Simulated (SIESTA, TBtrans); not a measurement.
# 9 atomic layers of ZnSe(001), Se-terminated, between Ag(100) leads (relaxed at zero bias, lead layers held): electron transport, part 2 of 2

A study of how the conductance of 9 atomic layers of ZnSe(001), Se-terminated, between Ag(100) leads (relaxed at zero bias, lead layers held) changes with the level of theory. The current runs along the third cell vector; the first and last atoms are layers of the leads.

SIESTA 5.4.2 and TBtrans 5.4.2; PBE, numerical atomic orbitals (DZP), PseudoDojo norm-conserving files converted to PSML; other levels are named step by step (the session's first sound run).

So far, conductance (G₀): step 5 (transmission at zero bias, case PBE, DZP, periodic) 0.00466. Also open channels of the lead: step 5 1.84.

## (6) The junction at zero bias, case basis SZP

This step: PBE, numerical atomic orbitals (SZP), PseudoDojo norm-conserving files converted to PSML; periodic run of the junction (SIESTA 5.4.2).

Changed here: basis SZP. A smaller basis is cheaper as a rule and a larger one more complete; the conductance shows what that is worth. The electrode was run again at this level first.

File DEV.fdf:

```
SystemLabel DEV
NumberOfAtoms 35
NumberOfSpecies 3
%block ChemicalSpeciesLabel
  1 47 Ag
  2 34 Se
  3 30 Zn
%endblock ChemicalSpeciesLabel
LatticeConstant 1.0 Ang
%block LatticeVectors
  4.150000 0.000000 0.000000
  0.000000 4.150000 0.000000
  0.000000 0.000000 39.695937
%endblock LatticeVectors
AtomicCoordinatesFormat Ang
%block AtomicCoordinatesAndAtomicSpecies
  0.000000 0.000000 1.037500 1
  2.075000 2.075000 1.037500 1
  2.075000 0.000000 3.112500 1
  0.000000 2.075000 3.112500 1
  0.000000 0.000000 5.187500 1
  2.075000 2.075000 5.187500 1
  2.075000 0.000000 7.262500 1
  0.000000 2.075000 7.262500 1
  0.000000 0.000000 9.312371 1
  2.075000 2.075000 9.314347 1
  2.075000 0.000000 11.298836 1
  0.000000 2.075000 11.432739 1
  0.000000 0.000000 13.244083 2
  2.075000 -0.000000 14.653998 3
  2.075000 2.075000 16.022262 2
  -0.000000 2.075000 17.407752 3
  -0.000000 0.000000 18.810355 2
  2.075000 -0.000000 20.212104 3
  2.075000 2.075000 21.598048 2
  0.000000 2.075000 22.966167 3
  0.000000 0.000000 24.373030 2
  2.075000 -0.000000 26.188417 1
  -0.000000 2.075000 26.323519 1
  -0.000000 -0.000000 28.312001 1
  2.075000 2.075000 28.310029 1
  2.075000 -0.000000 30.365683 1
  -0.000000 2.075000 30.367743 1
  0.000000 0.000000 32.433437 1
  2.075000 2.075000 32.433437 1
  2.075000 0.000000 34.508437 1
  0.000000 2.075000 34.508437 1
  0.000000 0.000000 36.583437 1
  2.075000 2.075000 36.583437 1
  2.075000 0.000000 38.658437 1
  0.000000 2.075000 38.658437 1
%endblock AtomicCoordinatesAndAtomicSpecies
XC.Functional GGA
XC.Authors PBE
PAO.BasisSize SZP
PAO.EnergyShift 0.01 Ry
PAO.SplitNorm 0.15
Mesh.Cutoff 300 Ry
ElectronicTemperature 300 K
Spin non-polarized
MaxSCFIterations 200
SCF.MustConverge true
SCF.DM.Tolerance 0.0001
SCF.H.Tolerance 0.001 eV
SCF.Mixer.Method Pulay
SCF.Mixer.Weight 0.05
SCF.Mixer.History 10
WriteMullikenPop 1
%block kgrid.MonkhorstPack
  6 0 0 0.0
  0 6 0 0.0
  0 0 2 0.0
%endblock kgrid.MonkhorstPack
%block TS.Elecs
  Left
  Right
%endblock TS.Elecs
%block TS.Elec.Left
  HS ELEC.TSHS
  DM-init bulk
  chemical-potential Left
  semi-inf-direction -A3
  electrode-position 1
  bulk true
  Eta 0.0001 eV
  Out-of-core true
  tbt.Out-of-core false
%endblock TS.Elec.Left
%block TS.Elec.Right
  HS ELEC.TSHS
  DM-init bulk
  chemical-potential Right
  semi-inf-direction +A3
  electrode-position end -1
  bulk true
  Eta 0.0001 eV
  Out-of-core true
  tbt.Out-of-core false
%endblock TS.Elec.Right
%block TS.ChemPots
  Left
  Right
%endblock TS.ChemPots
%block TS.ChemPot.Left
  mu V/2
  contour.eq
    begin
      C-Left
      T-Left
    end
%endblock TS.ChemPot.Left
%block TS.Contour.C-Left
  part circle
  from -150.0 eV + V/2 to -10 kT + V/2
  points 40
  method g-legendre
%endblock TS.Contour.C-Left
%block TS.Contour.T-Left
  part tail
  from prev to inf
  points 10
  method g-fermi
%endblock TS.Contour.T-Left
%block TS.ChemPot.Right
  mu -V/2
  contour.eq
    begin
      C-Right
      T-Right
    end
%endblock TS.ChemPot.Right
%block TS.Contour.C-Right
  part circle
  from -150.0 eV - V/2 to -10 kT - V/2
  points 40
  method g-legendre
%endblock TS.Contour.C-Right
%block TS.Contour.T-Right
  part tail
  from prev to inf
  points 10
  method g-fermi
%endblock TS.Contour.T-Right
TS.Elecs.Neglect.Principal true
TS.Contours.Eq.Pole 2.5 eV
%block TS.Contours.nEq
  neq
%endblock TS.Contours.nEq
%block TS.Contour.nEq.neq
  part line
  from -|V|/2 - 5 kT to |V|/2 + 5 kT
  delta 0.02 eV
  method mid-rule
%endblock TS.Contour.nEq.neq
Diag.ParallelOverK true
SaveElectrostaticPotential true
DM.UseSaveDM true
SolutionMethod diagon
TS.HS.Save true
```

Command:

```console
> OMP_NUM_THREADS=1 mpirun -n 4 siesta DEV.fdf > szp.scf0.out
```

The job ended after 2.9 min (4 MPI ranks of Arm Neoverse V1, shared host; peak memory 1.2 GiB).

Numbers from this step:

| Item | Value |
| --- | --- |
| free energy | -148872.3316 eV |
| Fermi energy | -2.191 eV |
| orbitals | 460 |
| lead step | -0.01557 eV |

Counted from each run's Fermi level, the end layer's on-site energies lie 0.016 eV from those of the bulk electrode, a small step on average.

## (7) T(E) at 0 V, case basis SZP

This step: PBE, numerical atomic orbitals (SZP), PseudoDojo norm-conserving files converted to PSML; Hamiltonian of the periodic cell between leads' self-energies (TBtrans 5.4.2).

File TBT.fdf:

```
TS.Voltage 0 eV
TBT.HS DEV.TSHS
%block TBT.k
  12 0 0 0.0
  0 12 0 0.0
  0 0 1 0.0
%endblock TBT.k
%block TBT.Contour.line
  from -1.02 eV to 1.02 eV
  delta 0.04 eV
  method mid-rule
%endblock TBT.Contour.line
TBT.T.Bulk true
TBT.DOS.Gf true
TBT.T.Eig 0
TBT.Elecs.Eta 0.0001 eV
%include DEV.fdf
```

Command:

```console
> OMP_NUM_THREADS=1 mpirun -n 4 tbtrans TBT.fdf > szp.tbt0.out
```

Run time: 2.1 min. Hardware: 4 MPI ranks; peak memory 0.2 GiB.

This step gave:

```
transmission at the Fermi level : 0.001571
conductance                     : 0.001575 G₀
conductance per area            : 7.09e11 S/m²
thermopower                     : 5.390 μV/K
```

One spin. Table of transmission by energy, zero at the Fermi level:

energy (eV), transmission and a bar:
```
   -1.000     0.0107 ############
   -0.920     0.0247 ##############################
   -0.840     0.0245 ##############################
   -0.800     0.0084 #########
   -0.720     0.0075 ########
   -0.680     0.0094 ##########
   -0.600     0.0039 ###
   -0.520     0.0031 ##
   -0.440     0.0027 ##
   -0.320     0.0022 #
   -0.240     0.0020 #
   -0.160     0.0018 #
   -0.040     0.0016 
    0.000     0.0016 
    0.040     0.0015 
    0.160     0.0014 
    0.240     0.0014 
    0.320     0.0014 
    0.440     0.0014 
    0.520     0.0014 
    0.600     0.0014 
    0.720     0.0015 
    0.800     0.0016 
    0.920     0.0017 
    1.000     0.0019 #
```

The conductance is 0.00158 G0, 0.34 times that of the case PBE, DZP, periodic. The thermopower is positive, since T(E) falls through the Fermi level. Per area that is a resistance of 1.41 Ω µm².

## (8) The ladder of levels

This step: transmission of one junction over levels of basis, functional and code, with cost (SIESTA post-processed).

The levels are set side by side. They share one geometry, unless a row names other leads, so they differ by the settings that each row names.

Times from shared hosts. Ladder, by row:

```csv
level,program,"T at E_F, sum over listed spins",conductance (G0),r.m.s. of T(E) from the first row,"core-minutes, all zero-bias steps"
"PBE, DZP, periodic",TBtrans,0.004644,0.00466,0,55.33
basis SZP,TBtrans,0.001571,0.001575,0.009115,21.11
```

1e-10 stands for smaller values and for energies where a level's lead has no channel. Transmission against energy, zero at the Fermi level:

| energy (eV) | PBE, DZP, periodic | basis SZP |
| --- | --- | --- |
| -1.000 | 0.0155 | 0.0107 |
| -0.920 | 0.0224 | 0.0247 |
| -0.840 | 0.0312 | 0.0245 |
| -0.800 | 0.0161 | 0.00843 |
| -0.760 | 0.0306 | 0.00549 |
| -0.720 | 0.00889 | 0.00750 |
| -0.640 | 0.0120 | 0.00476 |
| -0.600 | 0.00800 | 0.00389 |
| -0.520 | 0.00648 | 0.00312 |
| -0.440 | 0.00577 | 0.00266 |
| -0.320 | 0.00513 | 0.00220 |
| -0.240 | 0.00487 | 0.00198 |
| -0.160 | 0.00471 | 0.00181 |
| -0.040 | 0.00463 | 0.00162 |
| 0.000 | 0.00464 | 0.00157 |
| 0.040 | 0.00468 | 0.00153 |
| 0.160 | 0.00493 | 0.00143 |
| 0.240 | 0.00531 | 0.00139 |
| 0.320 | 0.00580 | 0.00137 |
| 0.440 | 0.00692 | 0.00137 |
| 0.520 | 0.00800 | 0.00139 |
| 0.600 | 0.00945 | 0.00143 |
| 0.720 | 0.0126 | 0.00152 |
| 0.800 | 0.0156 | 0.00160 |
| 0.920 | 0.0221 | 0.00174 |
| 1.000 | 0.0281 | 0.00187 |

## (9) What came out

| Property | Result |
| --- | --- |
| conductance, PBE, DZP, periodic | 0.00466 G₀ |
| conductance, basis SZP | 0.00158 G₀ |
| largest force component left on a free atom in the relaxation shown, at its settings | 0.0917 eV/Å |

**Reading.** The conductance is 0.00466 G0 by PBE, DZP, periodic and spans 0.00158 (basis SZP) to 0.00466 G0 (PBE, DZP, periodic) over the 2 levels of the ladder counted here; side tests aren't counted. So the choice decides the result. In the case PBE, DZP, periodic the junction passes 0.25 % of what the lead's channels allow. Among rungs that give a conductance the cost spans 21 to 55 core-minutes on shared hosts, where costs within about 30 % count as alike and the number of cycles enters too; no other level comes within 10 % of the conductance by PBE, DZP, periodic. The transverse mesh and the energy step were not refined, so the conductance is not shown to be converged. The barrier is strained to the lead's lattice, with one termination and registry; semilocal functionals give it too small a gap. Of the session's 8 records, 1 is not shown: repeated electrode runs and relaxations, cycles of the same form as earlier ones, some side tests of settings, or summaries that rest on unsound runs.

[Logs are printed without paths, hosts, clocks, repeated set-up lines and the standing remarks that a program may print on its own settings, such as how far it seeks lower states.]

[Hosts, paths, dates, database ids (printed as entryN), source tags and the programs' standing remarks are cut or masked in the printed files.]
